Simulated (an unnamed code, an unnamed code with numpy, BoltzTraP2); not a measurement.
# MgPbSe2 (invented, alpha-NaFeO2 type): deformation potentials from strained cells, part 2 of 2

Aim: how do the band edges of MgPbSe2 (invented, alpha-NaFeO2 type) move and split under small strains? The cell was relaxed beforehand at this level; its volume lies 6.6 % under that of the starting entry.

unnamed code; DFT LDA, scalar-relativistic, plane waves, PAW.

So far. Step 5 (Strained cell: uniform, -0.5 %): The pressure is 0.98 GPa.

**10. Deformation potentials**

Levels of different cells share no zero. Differences between bands need none; single edges are taken against a deep semicore band.

This step: DFT LDA, scalar-relativistic, plane waves, PAW (unnamed code with numpy post-processing).

This step gave:

```
modulus for uniform scaling (Voigt)     : 63.4 GPa
conduction volume potential             : 1.952 eV, from the deepest semicore band
valence volume potential                : -1.43 eV, from the deepest semicore band
longitudinal constants                  : 99.4, 99.4, 102.8 GPa, along x, y and z of the run's Cartesian frame, ions relaxed
effective acoustic potentials           : 4.05, 2.15 eV, electrons and holes, as the scattering model takes them: the volume part, with a shear part where a uniaxial potential or b and d were obtained; below cubic symmetry the r.m.s. over the strain directions that were run, each counted once
bulk modulus                            : 63.2 GPa
volume deformation potential of the gap : 3.382 eV, dE_gap/dlnV
pressure coefficient of the gap         : -57.7 meV/GPa
```

Central differences at +-0.005; hydro per unit volume strain; mean over a degenerate set; potential at the nuclei: smooth potential under a Gaussian of 0.2 Å, mean over atoms; neither reference gives absolute potentials. Deformation, by row:

```
strain        band            point  kx (Å⁻¹)  ky (Å⁻¹)  kz (Å⁻¹)  dE/d(strain), from the electrostatic potential at the nuclei (eV)  the same from the deepest semicore band (eV)  lowest branch less the mean (eV)  highest branch less the mean (eV)
 hydro  conduction                F     0.779      0.45    -0.312                                                                  -                                         1.952                                 -                                  -
 hydro  conduction                L         0     0.899    -0.156                                                                  -                                         1.543                                 -                                  -
 hydro  conduction  (0.23,0.5,0.77)     0.417     0.722    -0.468                                                                  -                                         1.671                                 -                                  -
 hydro     valence                T         0         0    -0.468                                                                  -                                         -1.43                                 -                                  -
    xx  conduction                F     0.779      0.45    -0.312                                                                  -                                         5.844                                 -                                  -
    xx  conduction                F         0    -0.899    -0.312                                                                  -                                         1.516                                 -                                  -
    xx  conduction                L         0     0.899    -0.156                                                                  -                                        -2.714                                 -                                  -
    xx  conduction                L     0.779     -0.45    -0.156                                                                  -                                         3.355                                 -                                  -
    xx  conduction  (0.23,0.5,0.77)     0.417     0.722    -0.468                                                                  -                                         3.993                                 -                                  -
    xx  conduction  (0.23,0.5,0.77)     0.833         0    -0.468                                                                  -                                         3.301                                 -                                  -
    xx     valence                T         0         0    -0.468                                                                  -                                        -0.657                                 -                                  -
    zz  conduction                F     0.779      0.45    -0.312                                                                  -                                        -3.038                                 -                                  -
    zz  conduction                L         0     0.899    -0.156                                                                  -                                         1.925                                 -                                  -
    zz  conduction  (0.23,0.5,0.77)     0.417     0.722    -0.468                                                                  -                                        -2.555                                 -                                  -
    zz     valence                T         0         0    -0.468                                                                  -                                        -2.962                                 -                                  -
```

One per cent more volume, by uniform scaling, moves the gap of 0.55 eV by +34 meV.

**11. Outcome**

| Item | Value |
| --- | --- |
| modulus for uniform scaling (Voigt) | 63.4 GPa |
| conduction volume potential | 1.952 eV, from the deepest semicore band |
| valence volume potential | -1.43 eV, from the deepest semicore band |
| longitudinal constants | 99.4, 99.4, 102.8 GPa, along x, y and z of the run's Cartesian frame, ions relaxed |
| effective acoustic potentials | 4.05, 2.15 eV, electrons and holes, as the scattering model takes them: the volume part, with a shear part where a uniaxial potential or b and d were obtained; below cubic symmetry the r.m.s. over the strain directions that were run, each counted once |
| bulk modulus | 63.2 GPa |
| volume deformation potential of the gap | 3.382 eV, dE_gap/dlnV |
| pressure coefficient of the gap | -57.7 meV/GPa |

**Reading.** The gap changes by 3.38 eV per unit of uniform volume strain, and by -58 meV per GPa of hydrostatic pressure. Uniform shrinking of the cell narrows the gap. Differences between bands need no reference. Shifts of a single edge depend on the reference, and the one used here is not absolute. Spin–orbit coupling is left out, which can shift and split bands of the heavier elements. The structure was built on a prototype and is not known to exist; its stability against other structures was not tested. Below cubic symmetry pressure strains the axes unequally, so the pressure coefficient is built from the potentials along the axes and differs from −a/B.

Wall times in the study that this comes from, which may hold more runs than are used here (unnamed code, LDA, MgPbSe2, 4 atoms, cutoff 420 eV), all on 2 threads of Intel Xeon Platinum 8488C (Sapphire Rapids), shared host:

| run | k-mesh | runs | wall time |
| --- | --- | --- | --- |
| cell relaxation | 12×12×12 | 1 | 31 s |
| SCF and states at listed k-points, from a saved state | 12×12×12 | 1 | 17 s |
| relaxation of atoms and states at listed k-points | 9×9×9 | 6 | 14 to 34 s each |

[Launcher and loader lines and one remark on files are left out of these logs.]

[Logs are printed without paths, hosts, clocks, repeated set-up lines and the standing remarks that a program may print on its own settings, such as how far it seeks lower states.]

[Hosts, paths, dates, database ids (printed as entryN), source tags and the programs' standing remarks are cut or masked in the printed files.]
